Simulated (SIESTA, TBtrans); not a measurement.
# Green-function transport: 1 layer of Pt in V(100), on the host's in-plane sites, first of a series, part 3 of 4

Aim: the trend of the conductance over a series that starts from 1 layer of Pt in V(100), on the host's in-plane sites. The current runs along the third cell vector; the first and last atoms are layers of the leads.

SIESTA 5.4.2 and TBtrans 5.4.2; LDA, numerical atomic orbitals (DZP), PseudoDojo norm-conserving files converted to PSML; Green functions with half-infinite leads (the session's first sound run).

So far, transmission at the Fermi level: step 4 (T(E) at 0 V, 18 atoms, case layers 1) 0.944; step 6 (2 layers of Pt in V(100), on the host's in-plane sites, case …) 0.764. Also open channels of the lead: step 4 2.56.

### Step 8. Transmission at zero bias, 20 atoms, case layers 3

This step: LDA, numerical atomic orbitals (DZP), PseudoDojo norm-conserving files converted to PSML; Hamiltonian of the periodic cell between leads' self-energies (TBtrans 5.4.2).

File TBT.fdf:

```
TS.Voltage 0 eV
TBT.HS DEV.TSHS
%block TBT.k
  18 0 0 0.0
  0 18 0 0.0
  0 0 1 0.0
%endblock TBT.k
%block TBT.Contour.line
  from -1.02 eV to 1.02 eV
  delta 0.04 eV
  method mid-rule
%endblock TBT.Contour.line
TBT.T.Bulk true
TBT.DOS.Gf true
TBT.T.Eig 0
TBT.Elecs.Eta 0.0001 eV
%include DEV.fdf
```

The run is started by

```
$ OMP_NUM_THREADS=1 mpirun -n 4 tbtrans TBT.fdf > s2.tbt0.out
```

What it wrote:

```text
[set-up: chosen lines alone; mixer, timer, moment and ruler lines and repeats of a warning are left out throughout]
                           *  WELCOME TO TBtrans  *
reinit: Reading from file TBT.fdf
reinit: System Label: DEV
tbt: Number of transport k-points = 164
tbt: Electronic temperature (reference)             =  300.0000 K
tbt: No applied bias
tbt:           >> Electrodes <<
tbt: >> Left
tbt:   Chemical shift                               =    0.000000 eV
tbt:   Electronic temperature                       =  300.000000 K
[...]
tbt:   Electronic temperature                       =  300.000000 K
tbt:   Electrode self-energy imaginary Eta          =  0.1000E-03 eV
ts:              >> TBtrans contour <<
 Left principal cell is perfect!
 Right principal cell is perfect!
Region (8): [A]-device
  [ 7 -- 14 ]
  [ 1 -- 6 ]
  [ 7 -- 10 ]
  [ 15 -- 20 ]
  [ 11 -- 14 ]
Region (3): [TRI] device region
tbt: [memory] sum of electrode and sparse: 10.468 MB
tbt: Estimated file size of DEV.TBT.nc: 12.230 MB
[...]
Currents (ensure entire Fermi function window):
Left -> Right, V [V] / I [A]:  0.00000     V /  0.00000     A
Left -> Right, V [V] / P [W]:  0.00000     V /  0.00000     W
```

Run time: 5.9 min. Hardware: 4 MPI ranks of Arm Neoverse V1, shared host; peak memory 0.21 GiB.

One spin. Table of transmission by energy, zero at the Fermi level:

energy (eV), transmission and a bar from the least value:
```
   -1.000      0.677 #########################
   -0.960      0.713 ###########################
   -0.880      0.762 ##############################
   -0.840      0.756 ##############################
   -0.800      0.688 ##########################
   -0.720      0.613 #####################
   -0.680      0.674 #########################
   -0.640      0.738 #############################
   -0.560      0.556 ##################
   -0.520      0.544 #################
   -0.440      0.526 ################
   -0.400      0.503 ###############
   -0.360      0.528 ################
   -0.280      0.577 ###################
   -0.240      0.702 ##########################
   -0.200      0.664 ########################
   -0.120      0.660 ########################
   -0.080      0.601 #####################
   -0.040      0.560 ##################
    0.000      0.591 ####################
    0.040      0.502 ###############
    0.080      0.465 #############
    0.120      0.447 ############
    0.200      0.418 ##########
    0.240      0.418 ##########
    0.280      0.417 ##########
    0.360      0.353 ######
    0.400      0.315 ####
    0.440      0.336 #####
    0.520      0.351 ######
    0.560      0.292 ###
    0.640      0.307 ###
    0.680      0.296 ###
    0.720      0.284 ##
    0.800      0.322 ####
    0.840      0.286 ##
    0.880      0.282 ##
    0.960      0.272 #
    1.000      0.249
```

The conductance is 0.553 G0, 0.59 times that of the case layers 1. Per area that is a resistance of 0.00209 Ω µm², or 1.64 fΩ m² once the contact resistance of the lead's 2.565 channels (thermal mean) is taken off.

### Step 9. The junction at zero bias, 20 atoms, case layers 4

This step: LDA, numerical atomic orbitals (DZP), PseudoDojo norm-conserving files converted to PSML; periodic run of the junction (SIESTA 5.4.2).

System of this step: 4 layers of Pt in V(100), on the host's in-plane sites. The cell holds 20 atoms: 16 V and 4 Pt. Cell: a = 2.990 Å, b = 2.990 Å, c = 30.919 Å, α = 90.0°, β = 90.0°, γ = 90.0°. Regions: left electrode layer, 6 atoms (6 V); scattering region, 8 atoms (4 V and 4 Pt); right electrode layer, 6 atoms (6 V). The structure's axis is c.

Changed here: layers 4.

File DEV.fdf:

```
SystemLabel DEV
NumberOfAtoms 20
NumberOfSpecies 2
%block ChemicalSpeciesLabel
  1 23 V
  2 78 Pt
%endblock ChemicalSpeciesLabel
LatticeConstant 1.0 Ang
%block LatticeVectors
  2.990000 0.000000 0.000000
  0.000000 2.990000 0.000000
  0.000000 0.000000 30.918890
%endblock LatticeVectors
AtomicCoordinatesFormat Ang
%block AtomicCoordinatesAndAtomicSpecies
  0.000000 0.000000 0.747500 1
  1.495000 1.495000 2.242500 1
  0.000000 0.000000 3.737500 1
  1.495000 1.495000 5.232500 1
  0.000000 0.000000 6.727500 1
  1.495000 1.495000 8.222500 1
  0.000000 0.000000 9.717500 1
  1.495000 1.495000 11.212500 1
  0.000000 0.000000 12.834861 2
  1.495000 1.495000 14.584584 2
  0.000000 0.000000 16.334306 2
  1.495000 1.495000 18.084028 2
  0.000000 0.000000 19.706390 1
  1.495000 1.495000 21.201390 1
  0.000000 0.000000 22.696390 1
  1.495000 1.495000 24.191390 1
  0.000000 0.000000 25.686390 1
  1.495000 1.495000 27.181390 1
  0.000000 0.000000 28.676390 1
  1.495000 1.495000 30.171390 1
%endblock AtomicCoordinatesAndAtomicSpecies
XC.Functional LDA
XC.Authors PW92
PAO.BasisSize DZP
PAO.EnergyShift 0.01 Ry
PAO.SplitNorm 0.15
Mesh.Cutoff 300 Ry
ElectronicTemperature 300 K
Spin non-polarized
MaxSCFIterations 200
SCF.MustConverge true
SCF.DM.Tolerance 0.0001
SCF.H.Tolerance 0.001 eV
SCF.Mixer.Method Pulay
SCF.Mixer.Weight 0.05
SCF.Mixer.History 10
WriteMullikenPop 1
%block kgrid.MonkhorstPack
  10 0 0 0.0
  0 10 0 0.0
  0 0 2 0.0
%endblock kgrid.MonkhorstPack
%block TS.Elecs
  Left
  Right
%endblock TS.Elecs
%block TS.Elec.Left
  HS ELEC.TSHS
  DM-init bulk
  chemical-potential Left
  semi-inf-direction -A3
  electrode-position 1
  bulk true
  Eta 0.0001 eV
  Out-of-core true
  tbt.Out-of-core false
%endblock TS.Elec.Left
%block TS.Elec.Right
  HS ELEC.TSHS
  DM-init bulk
  chemical-potential Right
  semi-inf-direction +A3
  electrode-position end -1
  bulk true
  Eta 0.0001 eV
  Out-of-core true
  tbt.Out-of-core false
%endblock TS.Elec.Right
%block TS.ChemPots
  Left
  Right
%endblock TS.ChemPots
%block TS.ChemPot.Left
  mu V/2
  contour.eq
    begin
      C-Left
      T-Left
    end
%endblock TS.ChemPot.Left
%block TS.Contour.C-Left
  part circle
  from -120.0 eV + V/2 to -10 kT + V/2
  points 40
  method g-legendre
%endblock TS.Contour.C-Left
%block TS.Contour.T-Left
  part tail
  from prev to inf
  points 10
  method g-fermi
%endblock TS.Contour.T-Left
%block TS.ChemPot.Right
  mu -V/2
  contour.eq
    begin
      C-Right
      T-Right
    end
%endblock TS.ChemPot.Right
%block TS.Contour.C-Right
  part circle
  from -120.0 eV - V/2 to -10 kT - V/2
  points 40
  method g-legendre
%endblock TS.Contour.C-Right
%block TS.Contour.T-Right
  part tail
  from prev to inf
  points 10
  method g-fermi
%endblock TS.Contour.T-Right
TS.Elecs.Neglect.Principal true
TS.Contours.Eq.Pole 2.5 eV
%block TS.Contours.nEq
  neq
%endblock TS.Contours.nEq
%block TS.Contour.nEq.neq
  part line
  from -|V|/2 - 5 kT to |V|/2 + 5 kT
  delta 0.02 eV
  method mid-rule
%endblock TS.Contour.nEq.neq
Diag.ParallelOverK true
SaveElectrostaticPotential true
DM.UseSaveDM true
SolutionMethod diagon
TS.HS.Save true
```

The run is started by

```
$ OMP_NUM_THREADS=1 mpirun -n 4 siesta DEV.fdf > s3.scf0.out
```

What it wrote:

```text
[...]
initatomlists: Number of atoms, orbitals, and projectors:     20   380   416
siesta: k-grid: Number of k-points = 116
Attempting to read DM from file... Failed...
InitMesh: MESH = 32 x 32 x 324 = 331776
[...]
iscf     Eharris(eV)        E_KS(eV)     FreeEng(eV)     dDmax    Ef(eV) dHmax(eV)
[...]
scf:   44   -46324.096381   -46324.096382   -46324.166109  0.000018 -5.787446  0.001379
   scf:   45   -46324.096379   -46324.096380   -46324.166109  0.000025 -5.787577  0.002090
   scf:   46   -46324.096383   -46324.096381   -46324.166109  0.000036 -5.787645  0.001112
   scf:   47   -46324.096380   -46324.096381   -46324.166109  0.000014 -5.787736  0.000785
[...]
SCF Convergence by DM+H criterion
max |DM_out - DM_in|         :     0.0000142948
max |H_out - H_in|      (eV) :     0.0007853026
SCF cycle converged after 47 iterations
siesta:         Total =  -46324.096381
siesta:         Fermi =      -5.787736
Job completed
```

Run time: 6.1 min. Hardware: 4 MPI ranks; peak memory 1.1 GiB.

Counted from each run's Fermi level, the end layer's on-site energies lie 0.0059 eV from those of the bulk electrode, a small step on average. The largest force on an atom between the electrode layers is 1.9 eV/Å, so this geometry lies well off its minimum at this level.

### Step 10. Transmission at zero bias, 20 atoms, case layers 4

This step: LDA, numerical atomic orbitals (DZP), PseudoDojo norm-conserving files converted to PSML; Hamiltonian of the periodic cell between leads' self-energies (TBtrans 5.4.2).

TBT.fdf is that of step 8.

The run is started by

```
$ OMP_NUM_THREADS=1 mpirun -n 4 tbtrans TBT.fdf > s3.tbt0.out
```

What it wrote:

```text
[set-up: chosen lines alone; mixer, timer, moment and ruler lines and repeats of a warning are left out throughout]
                           *  WELCOME TO TBtrans  *
reinit: Reading from file TBT.fdf
reinit: System Label: DEV
tbt: Number of transport k-points = 164
tbt: Electronic temperature (reference)             =  300.0000 K
tbt: No applied bias
tbt:           >> Electrodes <<
tbt: >> Left
tbt:   Chemical shift                               =    0.000000 eV
tbt:   Electronic temperature                       =  300.000000 K
[...]
tbt:   Electronic temperature                       =  300.000000 K
tbt:   Electrode self-energy imaginary Eta          =  0.1000E-03 eV
ts:              >> TBtrans contour <<
 Left principal cell is perfect!
 Right principal cell is perfect!
Region (8): [A]-device
  [ 7 -- 14 ]
  [ 1 -- 6 ]
  [ 7 -- 10 ]
  [ 15 -- 20 ]
  [ 11 -- 14 ]
Region (3): [TRI] device region
tbt: [memory] sum of electrode and sparse: 10.451 MB
tbt: Estimated file size of DEV.TBT.nc: 12.230 MB
[...]
Currents (ensure entire Fermi function window):
Left -> Right, V [V] / I [A]:  0.00000     V /  0.00000     A
Left -> Right, V [V] / P [W]:  0.00000     V /  0.00000     W
```

Run time: 5.8 min. Hardware: 4 MPI ranks; peak memory 0.22 GiB.

One spin. Table of transmission by energy, zero at the Fermi level:

```tsv
energy (eV)	transmission
-1.000	0.328
-0.960	0.357
-0.880	0.525
-0.840	0.530
-0.800	0.521
-0.720	0.533
-0.680	0.677
-0.640	0.609
-0.560	0.504
-0.520	0.583
-0.480	0.638
-0.440	0.616
-0.400	0.608
-0.360	0.573
-0.280	0.627
-0.240	0.634
-0.200	0.640
-0.120	0.652
-0.080	0.630
-0.040	0.590
0.000	0.535
0.040	0.511
0.080	0.475
0.120	0.450
0.200	0.448
0.240	0.412
0.280	0.372
0.360	0.324
0.400	0.336
0.440	0.272
0.520	0.257
0.560	0.283
0.640	0.319
0.680	0.259
0.720	0.288
0.800	0.286
0.840	0.284
0.880	0.279
0.920	0.318
0.960	0.291
1.000	0.276
```

The conductance is 0.545 G0, 0.58 times that of the case layers 1. Per area that is a resistance of 0.00212 Ω µm², or 1.67 fΩ m² once the contact resistance of the lead's 2.565 channels (thermal mean) is taken off.

### Step 11. The junction at zero bias, 22 atoms, case layers 5

This step: LDA, numerical atomic orbitals (DZP), PseudoDojo norm-conserving files converted to PSML; periodic run of the junction (SIESTA 5.4.2).

System of this step: 5 layers of Pt in V(100), on the host's in-plane sites. The cell holds 22 atoms: 17 V and 5 Pt. Cell: a = 2.990 Å, b = 2.990 Å, c = 34.164 Å, α = 90.0°, β = 90.0°, γ = 90.0°. Regions: left electrode layer, 6 atoms (6 V); scattering region, 10 atoms (5 V and 5 Pt); right electrode layer, 6 atoms (6 V). The structure's axis is c.

Changed here: layers 5.

Changes to DEV.fdf since step 9:

```diff
@@ -1,3 +1,3 @@
 SystemLabel DEV
-NumberOfAtoms 20
+NumberOfAtoms 22
 NumberOfSpecies 2
@@ -11,3 +11,3 @@
   0.000000 2.990000 0.000000
-  0.000000 0.000000 30.918890
+  0.000000 0.000000 34.163612
 %endblock LatticeVectors
@@ -27,10 +27,12 @@
   1.495000 1.495000 18.084028 2
-  0.000000 0.000000 19.706390 1
-  1.495000 1.495000 21.201390 1
-  0.000000 0.000000 22.696390 1
-  1.495000 1.495000 24.191390 1
-  0.000000 0.000000 25.686390 1
-  1.495000 1.495000 27.181390 1
-  0.000000 0.000000 28.676390 1
-  1.495000 1.495000 30.171390 1
+  0.000000 0.000000 19.833751 2
+  1.495000 1.495000 21.456112 1
+  0.000000 0.000000 22.951112 1
+  1.495000 1.495000 24.446112 1
+  0.000000 0.000000 25.941112 1
+  1.495000 1.495000 27.436112 1
+  0.000000 0.000000 28.931112 1
+  1.495000 1.495000 30.426112 1
+  0.000000 0.000000 31.921112 1
+  1.495000 1.495000 33.416112 1
 %endblock AtomicCoordinatesAndAtomicSpecies
```

The run is started by

```
$ OMP_NUM_THREADS=1 mpirun -n 4 siesta DEV.fdf > s4.scf0.out
```

What it wrote:

```text
[...]
initatomlists: Number of atoms, orbitals, and projectors:     22   418   466
siesta: k-grid: Number of k-points = 116
Attempting to read DM from file... Failed...
InitMesh: MESH = 32 x 32 x 360 = 368640
[...]
iscf     Eharris(eV)        E_KS(eV)     FreeEng(eV)     dDmax    Ef(eV) dHmax(eV)
[...]
scf:   59   -51885.450058   -51885.450060   -51885.535149  0.000033 -5.670788  0.003562
   scf:   60   -51885.450054   -51885.450057   -51885.535150  0.000070 -5.670852  0.001271
   scf:   61   -51885.450047   -51885.450052   -51885.535151  0.000121 -5.670925  0.001977
   scf:   62   -51885.450054   -51885.450053   -51885.535151  0.000031 -5.670917  0.000979
[...]
SCF Convergence by DM+H criterion
max |DM_out - DM_in|         :     0.0000308523
max |H_out - H_in|      (eV) :     0.0009787317
SCF cycle converged after 62 iterations
siesta:         Total =  -51885.450053
siesta:         Fermi =      -5.670917
Job completed
```

Wall time 10 min (4 MPI ranks); peak memory 1.1 GiB.

Counted from each run's Fermi level, the end layer's on-site energies lie 0.0060 eV from those of the bulk electrode, a small step on average. The largest force on an atom between the electrode layers is 1.9 eV/Å, so this geometry lies well off its minimum at this level.

### Step 12. T(E) at 0 V, 22 atoms, case layers 5

This step: LDA, numerical atomic orbitals (DZP), PseudoDojo norm-conserving files converted to PSML; Hamiltonian of the periodic cell between leads' self-energies (TBtrans 5.4.2).

TBT.fdf is that of step 10.

The run is started by

```
$ OMP_NUM_THREADS=1 mpirun -n 4 tbtrans TBT.fdf > s4.tbt0.out
```

What it wrote:

```text
[set-up: chosen lines alone; mixer, timer, moment and ruler lines and repeats of a warning are left out throughout]
                           *  WELCOME TO TBtrans  *
reinit: Reading from file TBT.fdf
reinit: System Label: DEV
tbt: Number of transport k-points = 164
tbt: Electronic temperature (reference)             =  300.0000 K
tbt: No applied bias
tbt:           >> Electrodes <<
tbt: >> Left
tbt:   Chemical shift                               =    0.000000 eV
tbt:   Electronic temperature                       =  300.000000 K
[...]
tbt:   Electronic temperature                       =  300.000000 K
tbt:   Electrode self-energy imaginary Eta          =  0.1000E-03 eV
ts:              >> TBtrans contour <<
 Left principal cell is perfect!
 Right principal cell is perfect!
Region (10): [A]-device
  [ 7 -- 16 ]
  [ 1 -- 6 ]
  [ 7 -- 10 ]
  [ 17 -- 22 ]
  [ 13 -- 16 ]
Region (3): [TRI] device region
tbt: [memory] sum of electrode and sparse: 11.192 MB
tbt: Estimated file size of DEV.TBT.nc: 13.443 MB
[...]
Currents (ensure entire Fermi function window):
Left -> Right, V [V] / I [A]:  0.00000     V /  0.00000     A
Left -> Right, V [V] / P [W]:  0.00000     V /  0.00000     W
```

Wall time 5.8 min (4 MPI ranks); peak memory 0.24 GiB.

One spin. Table of transmission by energy, zero at the Fermi level:

energy (eV), transmission and a bar from the least value:
```
   -1.000      0.379 ###########
   -0.920      0.489 #################
   -0.880      0.476 ################
   -0.840      0.514 ##################
   -0.800      0.504 ##################
   -0.720      0.464 ################
   -0.640      0.557 #####################
   -0.600      0.525 ###################
   -0.520      0.495 #################
   -0.440      0.541 ####################
   -0.400      0.554 #####################
   -0.360      0.509 ##################
   -0.320      0.490 #################
   -0.240      0.642 ##########################
   -0.160      0.713 ##############################
   -0.120      0.687 ############################
   -0.040      0.574 ######################
    0.000      0.554 #####################
    0.040      0.543 ####################
    0.120      0.508 ##################
    0.160      0.524 ###################
    0.240      0.486 #################
    0.320      0.304 ######
    0.360      0.288 #####
    0.440      0.261 ####
    0.520      0.255 ###
    0.600      0.251 ###
    0.640      0.270 ####
    0.720      0.235 ##
    0.800      0.235 ##
    0.880      0.201 
    0.920      0.198 
    1.000      0.262 ####
```

The conductance is 0.559 G0, 0.59 times that of the case layers 1. Per area that is a resistance of 0.00206 Ω µm², or 1.61 fΩ m² once the contact resistance of the lead's 2.565 channels (thermal mean) is taken off.

(Continued in part 4 of 4.)

[Logs are printed without paths, hosts, clocks, repeated set-up lines and the standing remarks that a program may print on its own settings, such as how far it seeks lower states.]

[Hosts, paths, dates, database ids (printed as entryN), source tags and the programs' standing remarks are cut or masked in the printed files.]

[The hand estimate by Mott's formula is printed only where it lies within 25 % of the full integral.]
